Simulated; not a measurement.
# Simulated STM of Cu(310), part 4 of 4

What would an STM show on Cu(310) at several biases?

Plane-wave DFT, PBEsol, built-in PAW (the session's first sound run).

So far, work function, upper face (eV): step 2 (relaxing the slab, PBEsol) 4.44; step 3 (band densities for the images, PBEsol) 4.40; step 4 (another functional: hamiltonian.xc = "r2scan") 4.27; step 5 (another functional: hamiltonian.xc = "rpbe") 4.12.

## 7. The same run with other settings

This step: plane-wave DFT, PBEsol, built-in PAW; Tersoff-Hamann images, but for the change named below.

Another changed input: it repeats the earlier run that gave the images with hamiltonian.xc from pbesol to rpbe and kpoints.mp_grid.grid from [16, 12, 1] to [24, 18, 1]; its output block differs too.

File input.yaml:

```yaml
crystal:
  lattice:
    - [3.61, 0.0, 0.0]
    - [0.0, 5.70791118, 0.0]
    - [0.0, 0.0, 25.5618667649]
  atoms:
    - { symbol: Cu, position: [0.5, 0.9, 0.3325265748] }
    - { symbol: Cu, position: [0.0, 0.2, 0.3548563648] }
    - { symbol: Cu, position: [0.5, 0.5, 0.3771861548] }
    - { symbol: Cu, position: [0.0, 0.8, 0.3995159449] }
    - { symbol: Cu, position: [0.5, 0.1, 0.4218457349] }
    - { symbol: Cu, position: [0.0, 0.4017624682, 0.441431035] }
    - { symbol: Cu, position: [0.5, 0.7009324948, 0.4642779088] }
    - { symbol: Cu, position: [0.0, 0.001886805, 0.4860834735] }
    - { symbol: Cu, position: [0.5, 0.3030783589, 0.5075773835] }
    - { symbol: Cu, position: [0.0, 0.6008688201, 0.529219907] }
    - { symbol: Cu, position: [0.5, 0.9000892155, 0.5508673097] }
    - { symbol: Cu, position: [0.0, 0.2007727648, 0.5717910497] }
    - { symbol: Cu, position: [0.5, 0.5132534673, 0.5957207678] }
    - { symbol: Cu, position: [0.0, 0.8086602575, 0.6162931917] }
    - { symbol: Cu, position: [0.5, 0.1088381585, 0.6345944017] }
    - { symbol: Cu, position: [0.0, 0.4003708457, 0.6536281171] }
kpoints:
  mp_grid: { grid: [24, 18, 1] }
hamiltonian:
  xc: rpbe
scf:
  occupations: { method: fermi_dirac, width: 0.05 }
  convergence: { dr2_threshold: 1.0e-09 }
  n_extra_bands: 31
efield:
  axis: 3
  dipole_correction: true
  ramp_position: 0.97
  ramp_width: 0.06
output:
  band_densities: [{ e_range: [-0.4, 0] }, { e_range: [0, 0.4] }]
  write_potential: true
  write_density: true
  volumetric_format: npy
```

On the command line:

```sh
$ dft run input.yaml --threads 4 --pin off --max-ram 12288MiB --backend cpu --events-out ev --progress --plain --runs-dir out
```

Numbers of over 12 decimals in the logs are rounded to 6 here.

The program printed:

```text
[...]
Crystal: 16 atoms, lattice volume = 526.717 Å³
Basis set: ecut = 420 eV, 10259 PW (Γ)
Bands: 183, of which v1, the nominal top of the filled ones, is band 152 counted from 1 (151 counted from 0)
Symmetry: 2 space group operations
[...]
k-points: 130 of 432 (time reversal used)
[...]
SCF iter   1: F=—  HF=-106081.833032 eV  |F-HF|=—  |Δ(HF+E_count)|=         —  Δρ=6.41e-3  dr2=1.54e-1  ethr=1.77e-3  p=-0.006 e·Å  D=-2.19e-3 V/Å  ΔV_dip=0.06 eV  dr2_dipole=7.57e-3  V_vac-E_F(+/−)=4.09/4.04 eV  ⟨swp⟩=6.5  Hψ=94757  notcnv=0  defer=1747
[...]
SCF iter  13: F=-106081.829520 eV  HF=-106081.829520 eV  |F-HF|=7.28e-11  |Δ(HF+E_count)|=   7.47e-9  Δρ=4.59e-7  dr2=7.72e-10  ethr=1.00e-12  p=-0.007 e·Å  D=-2.29e-3 V/Å  ΔV_dip=0.06 eV  dr2_dipole=1.42e-12  V_vac-E_F(+/−)=4.12/4.06 eV  ⟨swp⟩=14.0  Hψ=107465  notcnv=0
SCF 1 converged in 13 iterations: F = -106081.829520 eV  dr2 = 7.72e-10
[...]
SCF converged after 13 iterations
Free energy (F): -106081.829520 eV
[...]
Internal energy: -106081.787603 eV  (E = F + TS)
E sigma→0 (E₀):  -106081.808561 eV
Entropy (-TS):   -0.041917 eV (-2.620 meV/atom)
Fermi energy:    3.485310 eV
Dipole field:    D = -0.002288 V/Å  (p = -0.006661 e·Å, saw-weighted, corrected)
Work function:   Φ+ = 4.1211 eV   Φ− = 4.0626 eV
[...]
--- Band table (eV; the first three rows and the last of 130) ---
  k-point 0: bands = [... 148 lower, 2.2080, 2.2727, 2.8319, 2.8617, 3.5230, 4.1464, 4.2027, 5.4002, ... 27 higher]
  k-point 1: bands = [... 148 lower, 2.2029, 2.3677, 2.6035, 3.1219, 3.5427, 3.8091, 4.5861, 5.4037, ... 27 higher]
  k-point 2: bands = [... 148 lower, 2.1942, 2.3863, 2.6436, 3.3168, 3.4510, 3.7499, 5.0075, 5.2141, ... 27 higher]
  k-point 129: bands = [... 148 lower, 2.4402, 2.4768, 2.5377, 2.5394, 2.8970, 2.9067, 3.5436, 3.5643, ... 27 higher]
--- Band densities, each state counted as filled ---
  window                                       electrons  max residual (eV)  cut levels
  e_range: [-0.4, 0]                            1.935185             2.5e-6           0
  e_range: [0, 0.4]                             2.162037             7.3e-6           0
```

Run time: 8.1 min. Hardware: 4 threads of Intel Xeon Platinum 8488C (Sapphire Rapids), shared host; peak memory 11 GiB.

This step gave:

- energy at zero smearing: -106081.8086 eV
- work function, upper face: 4.121 eV
- work function, lower face: 4.063 eV
- dipole along the normal: -0.006661 e·Å
- decay constant at -0.4 V: 1.136 Å⁻¹
- decay constant at +0.4 V: 1.020 Å⁻¹
- step between the vacuum levels: 0.05849 eV

Tip height over the top atom over a1 and a2. Constant current at the density 4.630e-05 e/Å^3, sample bias -0.4 V.

Values in Å, 12 rows by 16 columns, each cell a mean:
```
2.77 2.77 2.77 2.77 2.76 2.76 2.76 2.76 2.76 2.76 2.76 2.76 2.77 2.77 2.77 2.77
2.77 2.77 2.77 2.76 2.75 2.74 2.74 2.73 2.73 2.73 2.74 2.75 2.75 2.76 2.77 2.77
2.84 2.84 2.83 2.82 2.80 2.78 2.77 2.76 2.75 2.76 2.77 2.79 2.81 2.82 2.84 2.84
2.97 2.97 2.96 2.94 2.91 2.89 2.87 2.85 2.85 2.86 2.87 2.90 2.92 2.94 2.96 2.97
3.09 3.08 3.07 3.05 3.02 3.00 2.97 2.96 2.95 2.96 2.98 3.01 3.03 3.05 3.07 3.08
3.17 3.17 3.15 3.13 3.11 3.08 3.06 3.04 3.04 3.05 3.07 3.09 3.12 3.14 3.16 3.17
3.22 3.21 3.20 3.18 3.16 3.13 3.11 3.10 3.09 3.10 3.12 3.14 3.17 3.19 3.20 3.21
3.21 3.21 3.20 3.18 3.16 3.14 3.12 3.10 3.10 3.11 3.12 3.14 3.17 3.18 3.20 3.21
3.17 3.16 3.15 3.14 3.12 3.10 3.09 3.08 3.07 3.08 3.09 3.11 3.13 3.14 3.16 3.16
3.07 3.07 3.06 3.05 3.04 3.03 3.02 3.01 3.01 3.01 3.02 3.03 3.04 3.05 3.06 3.07
2.96 2.95 2.95 2.95 2.94 2.94 2.93 2.93 2.93 2.93 2.93 2.94 2.94 2.95 2.95 2.95
2.84 2.84 2.84 2.84 2.84 2.85 2.85 2.85 2.85 2.85 2.85 2.85 2.84 2.84 2.84 2.84
```
Columns: a1 from 0 to 0.96; rows upwards: a2 from 0 to 0.95.

Tip height over the top atom over a1 and a2. Constant current at the density 1.474e-04 e/Å^3, sample bias +0.4 V.

Ten even steps from '0' (2.58 Å) to '9' (3.26 Å):
```
0000000000000000000000000
0000000000000000000000000
0000000000000000000000000
1111111100000000001111111
3332222222111111222222233
4444444333333333333444444
6666555555444444555555666
7777776666666666666677777
8888888777777777777888888
9999998888888888888899999
9999999998888888899999999
9999999999988889999999999
9999999999888888999999999
9999998888888888888899999
8888888888777777888888888
7777777777777777777777777
6666666655555555556666666
4444444444444444444444444
3333333333333333333333333
1111111111111111111111111
```
Columns: a1 from 0 to 0.96; rows upwards: a2 from 0 to 0.95.

| quantity | this run | earlier run | difference |
| --- | --- | --- | --- |
| work function, upper face (eV) | 4.121 | 4.396 | -0.28 |
| work function, lower face (eV) | 4.063 | 4.332 | -0.27 |
| dipole along the normal (e·Å) | -0.006661 | -0.007342 | 6.8e-4 |
| decay constant at -0.4 V (Å⁻¹) | 1.136 | 1.192 | -0.057 |
| corrugation at -0.4 V, setpoint from 3 Å (Å) | 0.4964 | 0.4851 | 0.011 |
| decay constant at +0.4 V (Å⁻¹) | 1.020 | 1.071 | -0.051 |
| corrugation at +0.4 V, setpoint from 3 Å (Å) | 0.6787 | 0.6605 | 0.018 |

What moves beyond 0.01 in its unit (for the dipole 0.5 % and 5e-5 e·Å, for corrugations under 0.1 Å a tenth of their size): work function, upper face (-0.275 eV), work function, lower face (-0.269 eV), dipole along the normal (+0.000681 e·Å), decay constant at -0.4 V (-0.0565 Å⁻¹) and decay constant at +0.4 V (-0.0506 Å⁻¹), among others.

## 8. Outcome

* work function: 4.40 eV
* filled states, sample bias -0.05 V, setpoint the mean density at 3 Å: corrugation 0.56 Å, highest over Cu
* filled states, sample bias -0.05 V, setpoint the mean density at 5 Å: corrugation 0.55 Å, highest over Cu
* filled states, sample bias -0.4 V, setpoint the mean density at 3 Å: corrugation 0.49 Å, highest over Cu
* filled states, sample bias -0.4 V, setpoint the mean density at 5 Å: corrugation 0.28 Å, highest over Cu
* filled states, sample bias -1.2 V, setpoint the mean density at 3 Å: corrugation 0.52 Å, highest over Cu
* filled states, sample bias -1.2 V, setpoint the mean density at 5 Å: corrugation 0.28 Å, highest over Cu
* empty states, sample bias +0.05 V, setpoint the mean density at 3 Å: corrugation 0.63 Å, highest over Cu
* empty states, sample bias +0.05 V, setpoint the mean density at 5 Å: corrugation 0.28 Å, highest over Cu
* empty states, sample bias +0.4 V, setpoint the mean density at 3 Å: corrugation 0.66 Å, highest over Cu
* empty states, sample bias +0.4 V, setpoint the mean density at 5 Å: corrugation 0.32 Å, highest over Cu
* empty states, sample bias +1.2 V, setpoint the mean density at 3 Å: corrugation 0.58 Å, highest over Cu
* empty states, sample bias +1.2 V, setpoint the mean density at 5 Å: corrugation 0.29 Å, highest over Cu

In words: The bright spots lie over Cu in the filled states and over Cu in the empty states, with corrugations from 0.28 to 0.66 Å. Between 3 and 5 Å the density falls as exp(−2κz) with κ from 1.05 to 1.25 Å⁻¹, so the current drops by a factor of 8.2 to 12 per ångström. On this stepped face the corrugation is mostly the profile of the step. Windows of 0.1 eV or less hold few states of the mesh, so their images are sensitive to sampling. The Tersoff-Hamann model takes an s-wave tip and leaves out forces between tip and sample. The in-plane cell was held at the value typed in, not relaxed.

[Logs are printed without paths, hosts, clocks, repeated set-up lines and the standing remarks that a program may print on its own settings, such as how far it seeks lower states.]

[Hosts, paths, dates, database ids (printed as entryN), source tags and the programs' standing remarks are cut or masked in the printed files.]
